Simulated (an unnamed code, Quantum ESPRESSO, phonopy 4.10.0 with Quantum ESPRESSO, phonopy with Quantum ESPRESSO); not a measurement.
# NaBeI3 (Pm-3m): converging finite-displacement phonons, part 2 of 2

Aim: how the phonons of NaBeI3 (Pm-3m) from displaced cells move with one setting.

Quantum ESPRESSO 7.5; DFT PBE, scalar-relativistic, plane waves, JTH PAW pseudopotentials (first level; the others are named where they enter).

So far, highest optical zone-centre mode (no LO-TO term) (cm⁻¹): step 5 (from forces to phonons, shift 0.02 Å) 81.2; step 7 (displacement 0.001 Å) 80.6.

The structure was built from a prototype and need not be the compound's stable phase.

## (8) The two compared: Quantum ESPRESSO PBE JTH PAW 50 (own cell), shift 0.02 A and Quantum ESPRESSO PBE JTH PAW 50, shift 0.001 A

Both runs label their modes, so like is set beside like.

Worked out from the results:

- root-mean-square difference: 8.51 cm⁻¹
- largest difference: 17 cm⁻¹

Optical modes, paired by symmetry label. Frequencies side by side, by row:

```tsv
q (reciprocal lattice)	mode	Quantum ESPRESSO PBE JTH PAW 50 (own cell), shift 0.02 A (cm⁻¹)	Quantum ESPRESSO PBE JTH PAW 50, shift 0.001 A (cm⁻¹)
0 0 0	1	-333	-350
0 0 0	2	-333	-350
0 0 0	3	-333	-350
0 0 0	4	-41.75	-41.17
0 0 0	5	-41.75	-41.17
0 0 0	6	-41.75	-41.17
0 0 0	10	8.96	8.83
0 0 0	11	8.96	8.83
0 0 0	12	8.96	8.83
0 0 0	13	81.16	80.58
0 0 0	14	81.16	80.58
0 0 0	15	81.16	80.58
```

The largest difference on the solved modes is 17.0 cm⁻¹, 5.1 % of the first level's largest frequency in size, on a mode that goes from 333i to 350i cm⁻¹.

## (9) Displaced cells, shift 0.005 Å

forces.py

```python
import os
import numpy as np
from ase.io import read, write
from ase.calculators.espresso import Espresso, EspressoProfile
from glob import glob

def calculator(label):
    return Espresso(profile=EspressoProfile(command='mpirun -n 4 pw.x -nk 4', pseudo_dir=os.path.abspath('pseudo')), directory=label,
                    pseudopotentials={'Na': 'Na.upf', 'Be': 'Be.upf', 'I': 'I.upf'}, kpts=(8, 8, 8),
                    input_data=dict(ecutwfc=50.0, ecutrho=250.0, occupations='smearing', smearing='fd', degauss=0.00735, conv_thr=1e-10,
                                    mixing_beta=0.7, electron_maxstep=200, tprnfor=True, tstress=False, disk_io='none'))

forces = []
for name in sorted(glob('POSCAR-*')):
    atoms = read(name, format='vasp')
    atoms.calc = calculator(name.replace('POSCAR', 'disp'))
    forces.append(atoms.get_forces())
    print(name, 'energy', round(atoms.get_potential_energy(), 6), 'eV  largest force', round(float(abs(forces[-1]).max()), 5), 'eV/A', flush=True)
np.save('forces.npy', np.array(forces))
```

POSCAR

```
Na Be I 
 1.0000000000000000
     5.4610457000000023    0.0000000000000000    0.0000000000000000
     0.0000000000000000    5.4610457000000023    0.0000000000000000
     0.0000000000000000    0.0000000000000000    5.4610457000000023
 Na  Be  I  
   1   1   3
Direct
  0.0000000000000000  0.0000000000000000  0.0000000000000000
  0.5000000000000000  0.5000000000000000  0.5000000000000000
  0.5000000000000000  0.5000000000000000  0.0000000000000000
  0.5000000000000000  0.0000000000000000  0.5000000000000000
  0.0000000000000000  0.5000000000000000  0.5000000000000000
```

displace.py

```python
import phonopy
from phonopy.interface.calculator import read_crystal_structure, write_supercells_with_displacements

cell, info = read_crystal_structure('POSCAR', interface_mode='vasp')
ph = phonopy.Phonopy(cell, supercell_matrix=[1, 1, 1], primitive_matrix='P')
ph.generate_displacements(distance=0.005)
write_supercells_with_displacements('vasp', ph.supercell, ph.supercells_with_displacements)
ph.save('phonopy_disp.yaml')
print(len(ph.supercells_with_displacements), 'displaced supercells of', len(ph.supercell), 'atoms')
```

Launch:

```bash
$ python displace.py
$ python forces.py
```

The program printed:

```text
POSCAR-001 energy -17356.618487 eV  largest force 0.00081 eV/A
POSCAR-002 energy -17356.61855 eV  largest force 0.02172 eV/A
POSCAR-003 energy -17356.61848 eV  largest force 0.00574 eV/A
```

The largest force components lie between 8.1e-4 and 0.022 eV/Å; forces this small want a tight SCF.

## (10) Force constants by phonopy, shift 0.005 Å

phonons.py

```python
import numpy as np
import phonopy

ph = phonopy.load('phonopy_disp.yaml', produce_fc=False, is_nac=False)
f = np.load('forces.npy')
ph.forces = f - f.mean(axis=1, keepdims=True)
ph.produce_force_constants()
ph.symmetrize_force_constants()
ph.run_qpoints([[0, 0, 0]])
print('THz', np.round(ph.qpoints.frequencies[0], 3))
ph.set_irreps([0, 0, 0], degeneracy_tolerance=0.05)
ph.show_irreps()
```

Launch:

```bash
$ python phonons.py
```

The program printed:

```text
THz [-10.461 -10.461 -10.461  -1.221  -1.221  -1.221  -0.     -0.      0.
   0.264   0.264   0.264   2.417   2.417   2.417]

-------------------------------
  Irreducible representations
-------------------------------
q-point: [0. 0. 0.]
Point group: m-3m
Point group at q-point: m-3m

Original rotation matrices:

     1         2         3         4         5         6
 --------  --------  --------  --------  --------  --------
  1  0  0  -1  0  0   0 -1  0   0  1  0  -1  0  0   1  0  0
  0  1  0   0 -1  0   1  0  0  -1  0  0   0 -1  0   0  1  0
  0  0  1   0  0 -1   0  0  1   0  0 -1   0  0  1   0  0 -1

     7         8         9        10        11        12
 --------  --------  --------  --------  --------  --------
[...]
13        14        15        16        17        18
 --------  --------  --------  --------  --------  --------
[...]
37        38        39        40        41        42
[...]
43        44        45        46        47        48
[...]
Transformation matrix:

 1.000  0.000  0.000
[...]
C2        sgd       C3        S6        C4        S4
[...]
C3        S6        C2        sgd       C3        S6
[...]
C4        S4        C3        S6        C4        S4
[...]
C3        S6        C2        sgd       C3        S6
 --------  --------  --------  --------  --------  --------
[...]
C2        sgd       C3        S6        C4        S4
 --------  --------  --------  --------  --------  --------
[...]
0  0 -1   0  0  1   0  0 -1   0  0  1   0  0 -1   0  0  1
  0 -1  0   0  1  0  -1  0  0   1  0  0   0  1  0   0 -1  0

Character table:

  1 ( -10.461): T1u
    ( 3,   0.0) ( 3, 180.0) ( 1,   0.0) ( 1, 180.0) ( 1, 180.0) ( 1,   0.0)
    ( 1,   0.0) ( 1, 180.0) ( 1, 180.0) ( 1,   0.0) ( 1, 180.0) ( 1,   0.0)
    ( 1, 180.0) ( 1,   0.0) ( 1, 180.0) ( 1,   0.0) ( 0,   0.0) ( 0,   0.0)
[...]
4 (  -1.221): T1u
[...]
7 (  -0.000): T1u
[...]
10 (   0.264): T2u
[...]
13 (   2.417): T1u
[...]
( 0,   0.0) ( 0,   0.0) ( 1, 180.0) ( 1,   0.0) ( 0,   0.0) ( 0,   0.0)
    ( 1, 180.0) ( 1,   0.0) ( 0,   0.0) ( 0,   0.0) ( 1,   0.0) ( 1, 180.0)
```

The highest optical mode goes from 81.2 cm⁻¹ in the first run to 80.6 cm⁻¹ in the same cell.

## (11) The two compared: Quantum ESPRESSO PBE JTH PAW 50 (own cell), shift 0.02 A and Quantum ESPRESSO PBE JTH PAW 50, shift 0.005 A

Worked out from the results:

| Item | Value |
| --- | --- |
| root-mean-square difference | 7.99 cm⁻¹ |
| largest difference | 15.94 cm⁻¹ |

Optical modes, paired by symmetry label. Frequencies side by side, by row:

```tsv
q (reciprocal lattice)	mode	Quantum ESPRESSO PBE JTH PAW 50 (own cell), shift 0.02 A (cm⁻¹)	Quantum ESPRESSO PBE JTH PAW 50, shift 0.005 A (cm⁻¹)
0 0 0	1	-333	-348.9
0 0 0	2	-333	-348.9
0 0 0	3	-333	-348.9
0 0 0	4	-41.75	-40.74
0 0 0	5	-41.75	-40.74
0 0 0	6	-41.75	-40.74
0 0 0	10	8.96	8.81
0 0 0	11	8.96	8.81
0 0 0	12	8.96	8.81
0 0 0	13	81.16	80.62
0 0 0	14	81.16	80.62
0 0 0	15	81.16	80.62
```

The largest difference on the solved modes is 15.9 cm⁻¹, 4.8 % of the first level's largest frequency in size, on a mode that goes from 333i to 349i cm⁻¹.

## (12) Forces on displaced atoms, shift 0.05 Å

forces.py is that of step 9.

POSCAR is that of step 9.

Changes to displace.py since step 9:

```diff
@@ -5,3 +5,3 @@
 ph = phonopy.Phonopy(cell, supercell_matrix=[1, 1, 1], primitive_matrix='P')
-ph.generate_displacements(distance=0.005)
+ph.generate_displacements(distance=0.05)
 write_supercells_with_displacements('vasp', ph.supercell, ph.supercells_with_displacements)
```

Launch:

```bash
$ python displace.py
$ python forces.py
```

The program printed:

```text
POSCAR-001 energy -17356.618568 eV  largest force 0.01743 eV/A
POSCAR-002 energy -17356.622841 eV  largest force 0.1281 eV/A
POSCAR-003 energy -17356.61759 eV  largest force 0.0568 eV/A
```

The largest force components lie between 0.017 and 0.13 eV/Å.

## (13) From forces to phonons, shift 0.05 Å

phonons.py is that of step 10.

Launch:

```bash
$ python phonons.py
```

The program printed:

```text
THz [-8.404 -8.404 -8.404 -2.069 -2.069 -2.069 -0.    -0.     0.     0.294
  0.294  0.294  2.497  2.497  2.497]

-------------------------------
  Irreducible representations
-------------------------------
q-point: [0. 0. 0.]
Point group: m-3m
Point group at q-point: m-3m

Original rotation matrices:

     1         2         3         4         5         6
 --------  --------  --------  --------  --------  --------
  1  0  0  -1  0  0   0 -1  0   0  1  0  -1  0  0   1  0  0
  0  1  0   0 -1  0   1  0  0  -1  0  0   0 -1  0   0  1  0
  0  0  1   0  0 -1   0  0  1   0  0 -1   0  0  1   0  0 -1

     7         8         9        10        11        12
 --------  --------  --------  --------  --------  --------
[...]
13        14        15        16        17        18
 --------  --------  --------  --------  --------  --------
[...]
37        38        39        40        41        42
[...]
43        44        45        46        47        48
[...]
Transformation matrix:

 1.000  0.000  0.000
 0.000  1.000  0.000
[...]
C2        sgd       C3        S6        C4        S4
[...]
C3        S6        C2        sgd       C3        S6
[...]
C4        S4        C3        S6        C4        S4
[...]
C3        S6        C2        sgd       C3        S6
 --------  --------  --------  --------  --------  --------
[...]
C2        sgd       C3        S6        C4        S4
 --------  --------  --------  --------  --------  --------
[...]
0  0 -1   0  0  1   0  0 -1   0  0  1   0  0 -1   0  0  1
  0 -1  0   0  1  0  -1  0  0   1  0  0   0  1  0   0 -1  0

Character table:

  1 (  -8.404): T1u
    ( 3,   0.0) ( 3, 180.0) ( 1,   0.0) ( 1, 180.0) ( 1, 180.0) ( 1,   0.0)
    ( 1,   0.0) ( 1, 180.0) ( 1, 180.0) ( 1,   0.0) ( 1, 180.0) ( 1,   0.0)
    ( 1, 180.0) ( 1,   0.0) ( 1, 180.0) ( 1,   0.0) ( 0,   0.0) ( 0,   0.0)
[...]
4 (  -2.069): T1u
[...]
7 (  -0.000): T1u
[...]
10 (   0.294): T2u
[...]
13 (   2.497): T1u
[...]
( 0,   0.0) ( 0,   0.0) ( 1, 180.0) ( 1,   0.0) ( 0,   0.0) ( 0,   0.0)
    ( 1, 180.0) ( 1,   0.0) ( 0,   0.0) ( 0,   0.0) ( 1,   0.0) ( 1, 180.0)
```

The highest optical mode goes from 81.2 cm⁻¹ in the first run to 83.3 cm⁻¹ in the same cell.

## (14) The two compared: Quantum ESPRESSO PBE JTH PAW 50 (own cell), shift 0.02 A and Quantum ESPRESSO PBE JTH PAW 50, shift 0.05 A

Numbers from this step:

| Property | Result |
| --- | --- |
| root-mean-square difference | 29.68 cm⁻¹ |
| largest difference | 52.69 cm⁻¹ |

Optical modes, paired by symmetry label. Frequencies side by side, by row:

```tsv
q (reciprocal lattice)	mode	Quantum ESPRESSO PBE JTH PAW 50 (own cell), shift 0.02 A (cm⁻¹)	Quantum ESPRESSO PBE JTH PAW 50, shift 0.05 A (cm⁻¹)
0 0 0	1	-333	-280.3
0 0 0	2	-333	-280.3
0 0 0	3	-333	-280.3
0 0 0	4	-41.75	-69
0 0 0	5	-41.75	-69
0 0 0	6	-41.75	-69
0 0 0	10	8.96	9.82
0 0 0	11	8.96	9.82
0 0 0	12	8.96	9.82
0 0 0	13	81.16	83.28
0 0 0	14	81.16	83.28
0 0 0	15	81.16	83.28
```

The largest difference on the solved modes is 52.7 cm⁻¹, 16 % of the first level's largest frequency in size, on a mode that goes from 333i to 280i cm⁻¹.

## (15) Forces on displaced atoms, shift 0.1 Å

forces.py is that of step 12.

POSCAR is that of step 12.

Changes to displace.py since step 12:

```diff
@@ -5,3 +5,3 @@
 ph = phonopy.Phonopy(cell, supercell_matrix=[1, 1, 1], primitive_matrix='P')
-ph.generate_displacements(distance=0.05)
+ph.generate_displacements(distance=0.1)
 write_supercells_with_displacements('vasp', ph.supercell, ph.supercells_with_displacements)
```

Launch:

```bash
$ python displace.py
$ python forces.py
```

The program printed:

```text
POSCAR-001 energy -17356.620262 eV  largest force 0.03575 eV/A
POSCAR-002 energy -17356.630577 eV  largest force 0.2181 eV/A
POSCAR-003 energy -17356.614776 eV  largest force 0.11017 eV/A
```

The largest force components lie between 0.036 and 0.22 eV/Å.

## (16) Force constants by phonopy, shift 0.1 Å

phonons.py is that of step 13.

Launch:

```bash
$ python phonons.py
```

The program printed:

```text
THz [-7.874 -7.874 -7.874 -2.025 -2.025 -2.025 -0.    -0.     0.     0.369
  0.369  0.369  2.536  2.536  2.536]

-------------------------------
  Irreducible representations
-------------------------------
q-point: [0. 0. 0.]
Point group: m-3m
Point group at q-point: m-3m

Original rotation matrices:

     1         2         3         4         5         6
 --------  --------  --------  --------  --------  --------
  1  0  0  -1  0  0   0 -1  0   0  1  0  -1  0  0   1  0  0
  0  1  0   0 -1  0   1  0  0  -1  0  0   0 -1  0   0  1  0
  0  0  1   0  0 -1   0  0  1   0  0 -1   0  0  1   0  0 -1

     7         8         9        10        11        12
 --------  --------  --------  --------  --------  --------
[...]
13        14        15        16        17        18
 --------  --------  --------  --------  --------  --------
[...]
37        38        39        40        41        42
[...]
43        44        45        46        47        48
[...]
Transformation matrix:

 1.000  0.000  0.000
 0.000  1.000  0.000
[...]
C2        sgd       C3        S6        C4        S4
[...]
C3        S6        C2        sgd       C3        S6
[...]
C4        S4        C3        S6        C4        S4
[...]
C3        S6        C2        sgd       C3        S6
 --------  --------  --------  --------  --------  --------
[...]
C2        sgd       C3        S6        C4        S4
 --------  --------  --------  --------  --------  --------
[...]
0  0 -1   0  0  1   0  0 -1   0  0  1   0  0 -1   0  0  1
  0 -1  0   0  1  0  -1  0  0   1  0  0   0  1  0   0 -1  0

Character table:

  1 (  -7.874): T1u
    ( 3,   0.0) ( 3, 180.0) ( 1,   0.0) ( 1, 180.0) ( 1, 180.0) ( 1,   0.0)
    ( 1,   0.0) ( 1, 180.0) ( 1, 180.0) ( 1,   0.0) ( 1, 180.0) ( 1,   0.0)
    ( 1, 180.0) ( 1,   0.0) ( 1, 180.0) ( 1,   0.0) ( 0,   0.0) ( 0,   0.0)
[...]
4 (  -2.025): T1u
[...]
7 (  -0.000): T1u
[...]
10 (   0.369): T2u
[...]
13 (   2.536): T1u
[...]
( 0,   0.0) ( 0,   0.0) ( 1, 180.0) ( 1,   0.0) ( 0,   0.0) ( 0,   0.0)
    ( 1, 180.0) ( 1,   0.0) ( 0,   0.0) ( 0,   0.0) ( 1,   0.0) ( 1, 180.0)
```

The highest optical mode goes from 81 cm⁻¹ in the first run to 85 cm⁻¹ in the same cell.

## (17) The two compared: Quantum ESPRESSO PBE JTH PAW 50 (own cell), shift 0.02 A and Quantum ESPRESSO PBE JTH PAW 50, shift 0.1 A

Worked out from the results:

```
root-mean-square difference : 37.54 cm⁻¹
largest difference          : 70.35 cm⁻¹
```

Optical modes, paired by symmetry label. Frequencies side by side, by row:

```tsv
q (reciprocal lattice)	mode	Quantum ESPRESSO PBE JTH PAW 50 (own cell), shift 0.02 A (cm⁻¹)	Quantum ESPRESSO PBE JTH PAW 50, shift 0.1 A (cm⁻¹)
0 0 0	1	-333	-262.6
0 0 0	2	-333	-262.6
0 0 0	3	-333	-262.6
0 0 0	4	-41.75	-67.55
0 0 0	5	-41.75	-67.55
0 0 0	6	-41.75	-67.55
0 0 0	10	8.96	12.3
0 0 0	11	8.96	12.3
0 0 0	12	8.96	12.3
0 0 0	13	81.16	84.59
0 0 0	14	81.16	84.59
0 0 0	15	81.16	84.59
```

The largest difference on the solved modes is 70.3 cm⁻¹, 21 % of the first level's largest frequency in size, on a mode that goes from 333i to 263i cm⁻¹.

## (18) Forces on displaced atoms, shift 0.2 Å

forces.py is that of step 15.

POSCAR is that of step 15.

Changes to displace.py since step 15:

```diff
@@ -5,3 +5,3 @@
 ph = phonopy.Phonopy(cell, supercell_matrix=[1, 1, 1], primitive_matrix='P')
-ph.generate_displacements(distance=0.1)
+ph.generate_displacements(distance=0.2)
 write_supercells_with_displacements('vasp', ph.supercell, ph.supercells_with_displacements)
```

Launch:

```bash
$ python displace.py
$ python forces.py
```

The program printed:

```text
POSCAR-001 energy -17356.625045 eV  largest force 0.06188 eV/A
POSCAR-002 energy -17356.662282 eV  largest force 0.35355 eV/A
POSCAR-003 energy -17356.601812 eV  largest force 0.21416 eV/A
```

The largest force components lie between 0.062 and 0.35 eV/Å.

## (19) Force constants by phonopy, shift 0.2 Å

phonons.py is that of step 16.

Launch:

```bash
$ python phonons.py
```

The program printed:

```text
THz [-7.192 -7.192 -7.192 -1.869 -1.869 -1.869 -0.    -0.     0.     0.564
  0.564  0.564  2.602  2.602  2.602]

-------------------------------
  Irreducible representations
-------------------------------
q-point: [0. 0. 0.]
Point group: m-3m
Point group at q-point: m-3m

Original rotation matrices:

     1         2         3         4         5         6
 --------  --------  --------  --------  --------  --------
  1  0  0  -1  0  0   0 -1  0   0  1  0  -1  0  0   1  0  0
  0  1  0   0 -1  0   1  0  0  -1  0  0   0 -1  0   0  1  0
  0  0  1   0  0 -1   0  0  1   0  0 -1   0  0  1   0  0 -1

     7         8         9        10        11        12
 --------  --------  --------  --------  --------  --------
[...]
13        14        15        16        17        18
 --------  --------  --------  --------  --------  --------
[...]
37        38        39        40        41        42
[...]
43        44        45        46        47        48
[...]
Transformation matrix:

 1.000  0.000  0.000
 0.000  1.000  0.000
[...]
C2        sgd       C3        S6        C4        S4
[...]
C3        S6        C2        sgd       C3        S6
[...]
C4        S4        C3        S6        C4        S4
[...]
C3        S6        C2        sgd       C3        S6
 --------  --------  --------  --------  --------  --------
[...]
C2        sgd       C3        S6        C4        S4
 --------  --------  --------  --------  --------  --------
[...]
0  0 -1   0  0  1   0  0 -1   0  0  1   0  0 -1   0  0  1
  0 -1  0   0  1  0  -1  0  0   1  0  0   0  1  0   0 -1  0

Character table:

  1 (  -7.192): T1u
    ( 3,   0.0) ( 3, 180.0) ( 1,   0.0) ( 1, 180.0) ( 1, 180.0) ( 1,   0.0)
    ( 1,   0.0) ( 1, 180.0) ( 1, 180.0) ( 1,   0.0) ( 1, 180.0) ( 1,   0.0)
    ( 1, 180.0) ( 1,   0.0) ( 1, 180.0) ( 1,   0.0) ( 0,   0.0) ( 0,   0.0)
[...]
4 (  -1.869): T1u
[...]
7 (  -0.000): T1u
[...]
10 (   0.564): T2u
[...]
13 (   2.602): T1u
[...]
( 0,   0.0) ( 0,   0.0) ( 1, 180.0) ( 1,   0.0) ( 0,   0.0) ( 0,   0.0)
    ( 1, 180.0) ( 1,   0.0) ( 0,   0.0) ( 0,   0.0) ( 1,   0.0) ( 1, 180.0)
```

The highest optical mode goes from 81 cm⁻¹ in the first run to 87 cm⁻¹ in the same cell.

## (20) The two compared: Quantum ESPRESSO PBE JTH PAW 50 (own cell), shift 0.02 A and Quantum ESPRESSO PBE JTH PAW 50, shift 0.2 A

Numbers from this step:

- root-mean-square difference: 48.02 cm⁻¹
- largest difference: 93.12 cm⁻¹

Optical modes, paired by symmetry label. Frequencies side by side, by row:

```tsv
q (reciprocal lattice)	mode	Quantum ESPRESSO PBE JTH PAW 50 (own cell), shift 0.02 A (cm⁻¹)	Quantum ESPRESSO PBE JTH PAW 50, shift 0.2 A (cm⁻¹)
0 0 0	1	-333	-239.9
0 0 0	2	-333	-239.9
0 0 0	3	-333	-239.9
0 0 0	4	-41.75	-62.35
0 0 0	5	-41.75	-62.35
0 0 0	6	-41.75	-62.35
0 0 0	10	8.96	18.81
0 0 0	11	8.96	18.81
0 0 0	12	8.96	18.81
0 0 0	13	81.16	86.8
0 0 0	14	81.16	86.8
0 0 0	15	81.16	86.8
```

The largest difference on the solved modes is 93.1 cm⁻¹, 28 % of the first level's largest frequency in size, on a mode that goes from 333i to 240i cm⁻¹.

## (21) All levels side by side

Results are set side by side.

Optical modes at the zone centre, no LO-TO term. Levels:

```tsv
level	volume (Å³/atom)	highest (cm⁻¹)	median (cm⁻¹)	lowest optical (cm⁻¹)	imaginary modes
Quantum ESPRESSO PBE JTH PAW 50 (own cell), shift 0.02 A	32.57	81.2	-16.4	-333	6
Quantum ESPRESSO PBE JTH PAW 50, shift 0.001 A	32.57	80.6	-16.2	-350	6
Quantum ESPRESSO PBE JTH PAW 50, shift 0.005 A	32.57	80.6	-16	-348.9	6
Quantum ESPRESSO PBE JTH PAW 50, shift 0.05 A	32.57	83.3	-29.6	-280.3	6
Quantum ESPRESSO PBE JTH PAW 50, shift 0.1 A	32.57	84.6	-27.6	-262.6	6
Quantum ESPRESSO PBE JTH PAW 50, shift 0.2 A	32.57	86.8	-21.8	-239.9	6
```

The highest mode spans 80.6 to 86.8 cm⁻¹ over the rows.

## (22) Summary of results

| Quantity | Value |
| --- | --- |
| space group after relaxation | Pm-3m |
| highest and lowest optical mode, Quantum ESPRESSO PBE JTH PAW 50 (own cell), shift 0.02 A | 81 and -333 cm⁻¹ |
| highest and lowest optical mode, Quantum ESPRESSO PBE JTH PAW 50, shift 0.001 A | 81 and -350 cm⁻¹ |
| highest and lowest optical mode, Quantum ESPRESSO PBE JTH PAW 50, shift 0.005 A | 81 and -349 cm⁻¹ |
| highest and lowest optical mode, Quantum ESPRESSO PBE JTH PAW 50, shift 0.05 A | 83 and -280 cm⁻¹ |
| highest and lowest optical mode, Quantum ESPRESSO PBE JTH PAW 50, shift 0.1 A | 85 and -263 cm⁻¹ |
| highest and lowest optical mode, Quantum ESPRESSO PBE JTH PAW 50, shift 0.2 A | 87 and -240 cm⁻¹ |
| highest optical zone-centre mode (no LO-TO term) (first level) | 81.2 cm⁻¹ |

In words: No other member stays within 1 cm⁻¹ of the first run. With Quantum ESPRESSO PBE the optical modes of NaBeI3 at the zone centre run from 333i to 81 cm⁻¹, so the structure is a saddle point at this level. The rows at large shifts hold anharmonic terms. Every level has imaginary modes at the zone centre, so this structure is a saddle point. Against the first run, shift 0.005 Å comes nearest (15.9 cm⁻¹ at most) and shift 0.2 Å is farthest (93.1 cm⁻¹). The first run is the reference of this series, not a converged limit; all members share its relaxed cell. Only the limit of small shifts gives harmonic frequencies; anharmonic terms grow as the square of the shift, soonest in soft modes. Linewidths and thermal expansion are left out. Spin-orbit coupling is left out, which can matter for the heavy elements here. The functional closes or nearly closes the gap here, so the crystal was run with smearing as for a metal, whatever it is in nature. The structure is a hypothetical one, built on a prototype.

[Host names and launcher messages were left out of these logs when they were recorded.]

[Logs are printed without paths, hosts, clocks, repeated set-up lines and the standing remarks that a program may print on its own settings, such as how far it seeks lower states.]

[Hosts, paths, dates, database ids (printed as entryN), source tags and the programs' standing remarks are cut or masked in the printed files.]
